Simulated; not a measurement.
# PtSe2 (model cell, started as fluorite): following an unstable mode, part 2 of 2

Which phase does PtSe2 (model cell, started as fluorite) fall into along its unstable mode, and how much energy does it gain?

DFT PBEsol, scalar-relativistic, plane waves, PAW.

So far, highest frequency on the path or at a solved wavevector (cm⁻¹): step 2 (the dispersion) 171. Also lowest frequency on the path (cm⁻¹): step 2 -90.8.

The structure was built from a prototype and need not be the compound's stable phase.

## (3) The mode frozen in, largest atomic shift 0 Å

The mode followed lies at q = (0.25, -0.5, -0.25) with frequency 86.2i cm⁻¹, one of the unstable modes though not the softest. At small amplitude the distorted cell has space group no. 142 by a symmetry search on the positions. The undistorted cell that holds it gives the zero of energy on the same k mesh.

System of this step: PtSe2 (model cell, started as fluorite). Symmetry: Fm-3m, No. 225, cubic system. Conventional cell: a = 6.198 Å, b = 6.198 Å, c = 6.198 Å, α = 90.00°, β = 90.00°, γ = 90.00°. Nearest to Pt lie 8 Se at 2.68 Å. Nearest to Se lie 4 Pt at 2.68 Å. Farther neighbours and most contacts between anions are not listed.

input.yaml

```yaml
crystal:
  lattice:
    - [0.0, 0.0, -6.1983288103]
    - [6.1983288103, 0.0, 0.0]
    - [3.0991644051, -6.1983288103, -3.0991644051]
  atoms:
    - { symbol: Pt, position: [0.75, 0.25, 0.5] }
    - { symbol: Pt, position: [0.25, 0.75, 0.5] }
    - { symbol: Pt, position: [0.5, 0.5, 0.0] }
    - { symbol: Pt, position: [0.0, 0.0, 0.0] }
    - { symbol: Se, position: [0.625, 0.625, 0.25] }
    - { symbol: Se, position: [0.125, 0.125, 0.25] }
    - { symbol: Se, position: [0.375, 0.875, 0.75] }
    - { symbol: Se, position: [0.875, 0.375, 0.75] }
    - { symbol: Se, position: [0.375, 0.375, 0.75] }
    - { symbol: Se, position: [0.875, 0.875, 0.75] }
    - { symbol: Se, position: [0.125, 0.625, 0.25] }
    - { symbol: Se, position: [0.625, 0.125, 0.25] }
kpoints:
  mp_grid: { grid: [6, 6, 6] }
hamiltonian:
  xc: pbesol
scf:
  occupations: { method: methfessel_paxton, width: 0.2 }
output:
  forces: true
  stress: true
  eigenvalues: true
```

Command:

```
$ dft run input.yaml --threads 4 --pin off --max-ram 7168MiB --backend cpu --events-out ev --progress --plain --runs-dir out
```

Numbers of over 12 decimals in the logs are rounded to 6 here.

Output:

```text
[...]
Crystal: 12 atoms, lattice volume = 238.135 Å³
Basis set: ecut = 420 eV, 4725 PW (Γ), exchange–correlation on 90×90×108 points (8 copies of the dense FFT grid, shifted against one another)
Bands: 120, of which v1, the nominal top of the filled ones, is band 100 counted from 1 (99 counted from 0)
Symmetry: 64 space group operations
[...]
k-points: 30 of 216
[...]
k-point 0: bands = [... 96 lower, 12.7751, 12.7751, 14.2546, 14.2549, 14.2549, 14.2671, 14.2671, 14.6634, ... 16 higher]
  k-point 1: bands = [... 96 lower, 13.6645, 13.6645, 14.1399, 14.1399, 14.2682, 14.3448, 14.3448, 14.5997, ... 16 higher]
  k-point 2: bands = [... 96 lower, 14.2089, 14.2089, 14.3090, 14.4797, 14.5351, 14.5351, 14.8844, 14.8844, ... 16 higher]
  k-point 29: bands = [... 96 lower, 11.9510, 11.9510, 12.4958, 12.4958, 14.3436, 14.3436, 14.3673, 14.3673, ... 16 higher]
[key lines of the parts left out:]
SCF converged after 8 iterations
Free energy (F): -92928.256738 eV
Fermi energy:    14.201362 eV
P = ⅓ Tr σ = 0.0063 GPa (0.063 kbar)
```

It took 13 s on 4 threads of Arm Neoverse V1, shared host; peak memory 1.3 GiB.

Numbers from this step:

| Property | Result |
| --- | --- |
| pressure | 0.006283 GPa |
| energy from the undistorted cell | 0 meV/atom |

The run ends at a pressure of 0.01 GPa.

## (4) The mode frozen in, largest atomic shift 0.22 Å

The atoms are moved along the unstable eigenvector, the largest shift by 0.22 Å, with the cell fixed.

input.yaml

```yaml
crystal:
  lattice:
    - [0.0, 0.0, -6.1983288103]
    - [6.1983288103, 0.0, 0.0]
    - [3.0991644051, -6.1983288103, -3.0991644051]
  atoms:
    - { symbol: Pt, position: [0.75, 0.25, 0.5] }
    - { symbol: Pt, position: [0.25, 0.75, 0.5] }
    - { symbol: Pt, position: [0.5, 0.5, 0.0] }
    - { symbol: Pt, position: [0.0, 0.0, 0.0] }
    - { symbol: Se, position: [0.625, 0.6604934381, 0.25] }
    - { symbol: Se, position: [0.125, 0.0895065619, 0.25] }
    - { symbol: Se, position: [0.4104934381, 0.875, 0.75] }
    - { symbol: Se, position: [0.8395065619, 0.375, 0.75] }
    - { symbol: Se, position: [0.3395065619, 0.375, 0.75] }
    - { symbol: Se, position: [0.9104934381, 0.875, 0.75] }
    - { symbol: Se, position: [0.125, 0.5895065619, 0.25] }
    - { symbol: Se, position: [0.625, 0.1604934381, 0.25] }
kpoints:
  mp_grid: { grid: [6, 6, 6] }
hamiltonian:
  xc: pbesol
scf:
  occupations: { method: methfessel_paxton, width: 0.2 }
output:
  forces: true
  stress: true
  eigenvalues: true
```

Output:

```text
[...]
Crystal: 12 atoms, lattice volume = 238.135 Å³
Basis set: ecut = 420 eV, 4725 PW (Γ), exchange–correlation on 90×90×108 points (8 copies of the dense FFT grid, shifted against one another)
Bands: 120, of which v1, the nominal top of the filled ones, is band 100 counted from 1 (99 counted from 0)
Symmetry: 16 space group operations
[...]
k-points: 30 of 216
[...]
k-point 0: bands = [... 96 lower, 12.8487, 12.8487, 13.7080, 14.1128, 14.2171, 14.2171, 14.4148, 14.4708, ... 16 higher]
  k-point 1: bands = [... 96 lower, 13.4370, 13.4370, 13.7618, 14.1246, 14.2453, 14.2453, 14.3997, 14.4112, ... 16 higher]
  k-point 2: bands = [... 96 lower, 13.9143, 13.9150, 13.9150, 14.1595, 14.3033, 14.3046, 14.6618, 14.6618, ... 16 higher]
  k-point 29: bands = [... 96 lower, 11.8950, 11.8950, 12.4572, 12.4572, 13.9958, 13.9958, 14.0776, 14.0776, ... 16 higher]
[key lines of the parts left out:]
SCF converged after 8 iterations
Free energy (F): -92928.441328 eV
Fermi energy:    13.945113 eV
P = ⅓ Tr σ = 0.6658 GPa (6.658 kbar)
```

Wall time 13 s (4 threads); peak memory 1.3 GiB.

Numbers from this step:

```
pressure                         : 0.6658 GPa
energy from the undistorted cell : -15.64 meV/atom
```

The energy, extrapolated to zero smearing, is -15.64 meV/atom against the undistorted cell.

The run ends at a pressure of 0.67 GPa, with forces up to 0.035 eV/Å.

## (5) Energy along the mode, all amplitudes (two of the runs are shown above)

An imaginary frequency means negative curvature, so the energy should fall and then rise again as anharmonic terms take over.

This step gave:

```
depth at the lowest point sampled  : 15.64 meV/atom
largest atomic shift at that point : 0.22 Å
```

The energy from the parent by largest atomic shift:

```csv
largest atomic shift (Å),energy from the parent (meV/atom)
0.000,0
0.040,-1.24
0.080,-4.33
0.140,-10.2
0.220,-15.6
0.320,-9.69
0.450,30.0
```

Displacement at unit largest shift by atom:

| atom | x (Å) | y (Å) | z (Å) | size |
| --- | --- | --- | --- | --- |
| Pt1 | 0.00 | 0.00 | 0.00 | 0.00 |
| Pt2 | 0.00 | 0.00 | 0.00 | 0.00 |
| Pt3 | 0.00 | 0.00 | 0.00 | 0.00 |
| Pt4 | 0.00 | 0.00 | 0.00 | 0.00 |
| Se5 | 1.00 | 0.00 | 0.00 | 1.00 |
| Se6 | -1.00 | 0.00 | 0.00 | 1.00 |
| Se7 | 0.00 | 0.00 | -1.00 | 1.00 |
| Se8 | 0.00 | 0.00 | 1.00 | 1.00 |
| Se9 | 0.00 | 0.00 | 1.00 | 1.00 |
| Se10 | 0.00 | 0.00 | -1.00 | 1.00 |
| Se11 | -1.00 | 0.00 | 0.00 | 1.00 |
| Se12 | 1.00 | 0.00 | 0.00 | 1.00 |

The lowest of the steps tried is at 0.22 Å, 15.6 meV/atom below the parent; the bottom of the well need not coincide with a step.

## (6) Relaxation from the frozen mode

Starting from the lowest point found, all atoms and the cell are let go, so that strain and other modes of the same symmetry can join in.

input.yaml: that of step 4 with these lines changed.

```diff
@@ -28 +28,6 @@
   eigenvalues: true
+relax:
+  adjacent_minimum: "off"
+  f_tol: 0.002
+  max_steps: 120
+  cell: { stress_tol: 0.03 }
```

Output:

```text
[...]
Crystal: 12 atoms, lattice volume = 238.135 Å³
Basis set: ecut = 420 eV, 4725 PW (Γ), exchange–correlation on 90×90×108 points (8 copies of the dense FFT grid, shifted against one another)
Bands: 120, of which v1, the nominal top of the filled ones, is band 100 counted from 1 (99 counted from 0)
Symmetry: 16 space group operations
[...]
k-points: 30 of 216
[...]
SCF iter   1: F=—  HF=-92928.476857 eV  |F-HF|=—  |Δ(HF+E_count)|=         —  Δρ=7.79e-3  dr2=1.51e-1  ethr=1.77e-3  ⟨swp⟩=5.8  Hψ=12360  notcnv=0  defer=13
[...]
SCF iter   8: F=-92928.441328 eV  HF=-92928.441328 eV  |F-HF|=5.59e-9  |Δ(HF+E_count)|=   6.38e-8  S|Δr|=    0.00e0  Δρ=2.64e-6  dr2=1.90e-8  ethr=5.00e-11  ⟨swp⟩=9.2  Hψ=15042  notcnv=0
SCF 1 converged in 8 iterations: F = -92928.441328 eV  dr2 = 1.90e-8
[...]
relax step   1: F+E_penalty+E_count = -92928.44132772 eV  Δ(F+E_penalty+E_count) = +0.000e0 eV  max|allowed force component| = 3.521e-2 eV/Å  Δτ_max = 0.0000 Å  P = +0.666 GPa  Ω = 238.135 Å³  (8 SCF iters, dr2 threshold 1.00e-7 eV, accepted)
Crystal: 12 atoms, lattice volume = 241.859 Å³
Basis set: ecut = 420 eV, 4757 PW (Γ), exchange–correlation on 90×90×108 points (8 copies of the dense FFT grid, shifted against one another)
[...]
SCF iter   5: F=-92928.439454 eV  HF=-92928.439455 eV  |F-HF|=8.78e-7  |Δ(HF+E_count)|=   2.01e-6  S|Δr|=    0.00e0  Δρ=1.90e-5  dr2=9.12e-7  ethr=6.00e-10  ⟨swp⟩=3.5  Hψ=13680  notcnv=0
SCF 2 converged in 5 iterations: F = -92928.439454 eV  dr2 = 9.12e-7
[...]
relax step   2: F+E_penalty+E_count = -92928.43945444 eV  Δ(F+E_penalty+E_count) = +1.873e-3 eV  max|allowed force component| = 2.181e-2 eV/Å  Δτ_max = 0.0174 Å  P = -1.104 GPa  Ω = 241.859 Å³  energy of the carried Pulay correction = -6.837e-4 eV  (5 SCF iters, dr2 threshold 1.20e-6 eV, rejected (line search))
Crystal: 12 atoms, lattice volume = 239.604 Å³
Basis set: ecut = 420 eV, 4733 PW (Γ), exchange–correlation on 90×90×108 points (8 copies of the dense FFT grid, shifted against one another)
[...]
SCF iter   9: F=-92928.446415 eV  HF=-92928.446415 eV  |F-HF|=1.46e-11  |Δ(HF+E_count)|=  2.91e-11  S|Δr|=    0.00e0  Δρ=3.93e-8  dr2=3.53e-12  ethr=1.00e-12  ⟨swp⟩=4.1  Hψ=11978  notcnv=0
SCF 3 converged in 9 iterations: F = -92928.446415 eV  dr2 = 3.53e-12
relax step   3: F+E_penalty+E_count = -92928.44641532 eV  Δ(F+E_penalty+E_count) = -5.088e-3 eV  max|allowed force component| = 2.544e-2 eV/Å  Δτ_max = 0.0092 Å  P = -0.039 GPa  Ω = 239.604 Å³  energy of the carried Pulay correction = -2.710e-4 eV  (9 SCF iters, accepted)
[...]
relax step   4: F+E_penalty+E_count = -92928.44728954 eV  Δ(F+E_penalty+E_count) = -8.742e-4 eV  max|allowed force component| = 9.120e-3 eV/Å  Δτ_max = 0.0155 Å  P = +0.046 GPa  Ω = 239.700 Å³  energy of the carried Pulay correction = -2.887e-4 eV  (6 SCF iters, dr2 threshold 4.04e-8 eV, accepted)
[...]
relax step   5: F+E_penalty+E_count = -92928.44763324 eV  Δ(F+E_penalty+E_count) = -3.437e-4 eV  max|allowed force component| = 4.016e-4 eV/Å  Δτ_max = 0.0033 Å  P = -0.005 GPa  Ω = 239.725 Å³  energy of the carried Pulay correction = -2.932e-4 eV  (6 SCF iters, dr2 threshold 6.16e-8 eV, accepted)
[...]
SCF iter   6: F=-92928.447932 eV  HF=-92928.447932 eV  |F-HF|=1.46e-11  |Δ(HF+E_count)|=  4.37e-11  S|Δr|=    0.00e0  Δρ=2.11e-8  dr2=1.25e-12  ethr=1.00e-12  ⟨swp⟩=5.3  Hψ=12991  notcnv=0
SCF 6 converged in 6 iterations: F = -92928.447932 eV  dr2 = 1.25e-12
[...]
relax step   6: F+E_penalty+E_count = -92928.44793245 eV  Δ(F+E_penalty+E_count) = -2.992e-4 eV  max|allowed force component| = 3.912e-4 eV/Å  Δτ_max = 0.0000 Å  P = -0.006 GPa  Ω = 239.725 Å³  stress off target by 7.27e-3 GPa  SCF on the basis re-selected at this cell (its energy is not comparable with the rows above)  (6 SCF iters)
basis re-selected at this cell: Δ(F+E_penalty+E_count) = -2.992e-4 eV, ΔP = -0.001 GPa vs the last step (what re-selecting the basis moved, of the pressure what is left beyond the Pulay correction that the steps carried, after the strain that the cell walked since its last selection, with what the two solves' SCF thresholds leave and, on support functions, any second-order correction that the steps lacked; it is no m [...]
SCF converged after 6 iterations
[...]
Free energy (F): -92928.447932 eV
[...]
Internal energy: -92928.437802 eV  (E = F + TS)
E sigma→0 (E₀):  -92928.445400 eV
Entropy (-TS):   -0.010130 eV (-0.844 meV/atom)
Fermi energy:    13.765046 eV
[...]
--- Forces (eV/Å), atoms counted from 1 ---
  atom   1  Pt    -0.00000000     0.00000000     0.00000000
  atom   2  Pt    -0.00000000     0.00000000     0.00000000
  atom   3  Pt     0.00000000    -0.00000000    -0.00000000
  atom   4  Pt     0.00000000     0.00000000    -0.00000000
  atom   5  Se    -0.00039120     0.00000000     0.00000000
  atom   6  Se     0.00039120    -0.00000000    -0.00000000
  atom   7  Se    -0.00000000     0.00000000     0.00039120
  atom   8  Se    -0.00000000    -0.00000000    -0.00039120
  atom   9  Se     0.00000000    -0.00000000    -0.00039120
  atom  10  Se     0.00000000     0.00000000     0.00039120
  atom  11  Se     0.00039120    -0.00000000     0.00000000
  atom  12  Se    -0.00039120     0.00000000     0.00000000
  max |Σ_I F_I| component: 5.42e-18 eV/Å
--- Stress (GPa, compression-positive) ---
       -0.007270       0.000000      -0.000000
        0.000000      -0.002166      -0.000000
       -0.000000      -0.000000      -0.007270
  P = ⅓ Tr σ = -0.0056 GPa (-0.056 kbar)
--- Band table (eV; the first three rows and the last of 30) ---
  k-point 0: bands = [... 96 lower, 12.7537, 12.7537, 13.4949, 13.9602, 14.0556, 14.0556, 14.2672, 14.3110, ... 16 higher]
  k-point 1: bands = [... 96 lower, 13.2649, 13.2649, 13.5459, 13.9707, 14.1130, 14.1130, 14.2177, 14.2640, ... 16 higher]
  k-point 2: bands = [... 96 lower, 13.6967, 13.7355, 13.7355, 14.0020, 14.1171, 14.1280, 14.5096, 14.5096, ... 16 higher]
  k-point 29: bands = [... 96 lower, 11.7512, 11.7512, 12.3175, 12.3175, 13.8131, 13.8131, 13.8954, 13.8954, ... 16 higher]
--- Relaxed structure (5 steps of the walk, 4 accepted, 1 SCFs on fresh bases) ---
  F+E_penalty+E_count = -92928.44793245 eV   max|allowed force component| = 3.912e-4 eV/Å   (the final SCF, on the basis selected at the relaxed cell)
  cell:  # Å, volume = 239.7252 Å³
    - [-5.576069260938732e-19, -2.5026800112999215e-11, -6.205025]
    - [6.205025, -2.502679895052988e-11, 5.576069260891864e-19]
    - [3.102512, -6.226250, -3.102512]
  atoms:
    - { symbol: Pt, position: [0.75, 0.250000, 0.500000] }
    - { symbol: Pt, position: [0.250000, 0.75, 0.500000] }
    - { symbol: Pt, position: [0.5, 0.500000, 0.0] }
    - { symbol: Pt, position: [0, 0, 0] }
    - { symbol: Se, position: [0.625000, 0.663933, 0.250000] }
    - { symbol: Se, position: [0.125000, 0.086067, 0.250000] }
    - { symbol: Se, position: [0.413933, 0.875000, 0.750000] }
    - { symbol: Se, position: [0.836067, 0.375000, 0.750000] }
    - { symbol: Se, position: [0.336067, 0.375, 0.75] }
    - { symbol: Se, position: [0.913933, 0.875000, 0.750000] }
    - { symbol: Se, position: [0.125000, 0.586067, 0.250000] }
    - { symbol: Se, position: [0.625000, 0.163933, 0.250000] }
```

Wall time 90 s (4 threads); peak memory 1.3 GiB; 5.9 min of CPU time.

The steps of the relaxation:

```csv
step,energy less that of the first step (eV),largest force component (eV/Å),pressure (GPa),volume (Å³)
1,0.0000,0.0352,0.67,238.14
2,0.0019,0.0218,-1.10,241.86
3,-0.0051,0.0254,-0.04,239.60
4,-0.0060,0.0091,0.05,239.70
5,-0.0063,0.0004,0.00,239.73
6*,-0.0066,0.0004,-0.01,239.73
```

Relaxation steps marked * repeat the geometry before them on a plane-wave basis chosen anew for their cell, so energy and pressure can jump there. Relaxation step 2 was tried and not accepted.

The run keeps the 16 symmetry operations that it works with, so distortions that break them were not tested.

```csv
"conventional cell, symmetrised",before,after,change
a (Å),6.198,6.205,+0.1 %
b (Å),6.198,6.205,+0.1 %
c (Å),12.397,12.453,+0.5 %
volume (Å³/atom),19.84,19.98,+0.7 %
```

The atoms that moved most (Å, as changes of fractional coordinates times the final cell):

| atom | dx | dy | dz | length |
| --- | --- | --- | --- | --- |
| Se8 | 0.000 | 0.000 | 0.021 | 0.021 |
| Se9 | 0.000 | 0.000 | 0.021 | 0.021 |
| Se12 | 0.021 | 0.000 | 0.000 | 0.021 |
| Se5 | 0.021 | 0.000 | 0.000 | 0.021 |
| Se6 | -0.021 | 0.000 | 0.000 | 0.021 |
| Se7 | 0.000 | 0.000 | -0.021 | 0.021 |
| Se10 | 0.000 | 0.000 | -0.021 | 0.021 |
| Se11 | -0.021 | 0.000 | 0.000 | 0.021 |

The relaxed structure:

```cif
data_structure
_symmetry_space_group_name_H-M 'P 1'
_symmetry_Int_Tables_number 1
_cell_length_a 6.2050
_cell_length_b 6.2050
_cell_length_c 7.6169
_cell_angle_alpha 65.963
_cell_angle_beta 65.963
_cell_angle_gamma 90.000
_cell_volume 239.73
loop_
_atom_site_label
_atom_site_type_symbol
_atom_site_fract_x
_atom_site_fract_y
_atom_site_fract_z
_atom_site_occupancy
Pt1 Pt 0.75000 0.25000 0.50000 1
Pt2 Pt 0.25000 0.75000 0.50000 1
Pt3 Pt 0.50000 0.50000 0.00000 1
Pt4 Pt 0.00000 0.00000 0.00000 1
Se5 Se 0.62500 0.66393 0.25000 1
Se6 Se 0.12500 0.08607 0.25000 1
Se7 Se 0.41393 0.87500 0.75000 1
Se8 Se 0.83607 0.37500 0.75000 1
Se9 Se 0.33607 0.37500 0.75000 1
Se10 Se 0.91393 0.87500 0.75000 1
Se11 Se 0.12500 0.58607 0.25000 1
Se12 Se 0.62500 0.16393 0.25000 1
```

Numbers from this step:

* pressure: -0.005569 GPa
* volume per atom: 19.98 Å³

The distorted start has space group I4_1/acd; the relaxation ends in I4_1/acd.

## (7) The phases reached

The phases reached along the modes that were followed are set side by side.

Energies are those of the first relaxation, on the mesh of the frozen mode; space group, volume and gap are those of the last relaxation. Phases, by row:

| mode frozen in | space group | energy from parent (meV/atom) | volume (Å³/atom) | gap on mesh (eV) | lowest zone-centre optical mode (cm⁻¹) | largest shift (Å) |
| --- | --- | --- | --- | --- | --- | --- |
| parent | Fm-3m | 0 | 19.84 | 0 | – | – |
| q = (0.25, -0.5, -0.25), 86i cm⁻¹ | I4_1/acd | -16.24 | 19.98 | 0 | – | 0.242 |

## (8) Results

```
unstable mode of the parent                                                      : q = (0.25, -0.5, -0.25), 86i cm⁻¹
depth at the lowest point sampled                                                : 15.6 meV/atom
largest atomic shift at that point                                               : 0.22 Å
space group reached (within 0.01 Å)                                              : I4_1/acd
energy gained over the parent (first relaxation, on the mesh of the frozen mode) : 16.2 meV/atom
volume per atom, phase reached                                                   : 20.0 Å³
```

In words: Along this mode the structure falls into I4_1/acd, 16.2 meV/atom below the parent. At the parent's cell the well is 15.64 meV/atom deep on the steps tried, with its lowest point at a shift of 0.22 Å. Relaxing atoms and cell changes the gain by +0.60 meV/atom against the lowest step (energies at zero smearing). The modes of the phase reached were not computed on this path. Each path keeps the symmetry of its pattern, so a lower phase may lie along a pattern not tried. With no gap, or one that is small against the smearing, the frequencies hang on the k mesh and the smearing, most of all near Kohn anomalies. A semilocal functional can close a gap that the real compound would have, so the metallic treatment may be an artefact of the level. Spin-orbit coupling is left out, which can matter for the heavy elements here. A phonon run warned that its eigensolver left some bands unconverged in a pass. The starting cell was built on a prototype and not taken from a measurement, so the phase need not exist.

[Logs are printed without paths, hosts, clocks, repeated set-up lines and the standing remarks that a program may print on its own settings, such as how far it seeks lower states.]

[Hosts, paths, dates, database ids (printed as entryN), source tags and the programs' standing remarks are cut or masked in the printed files.]
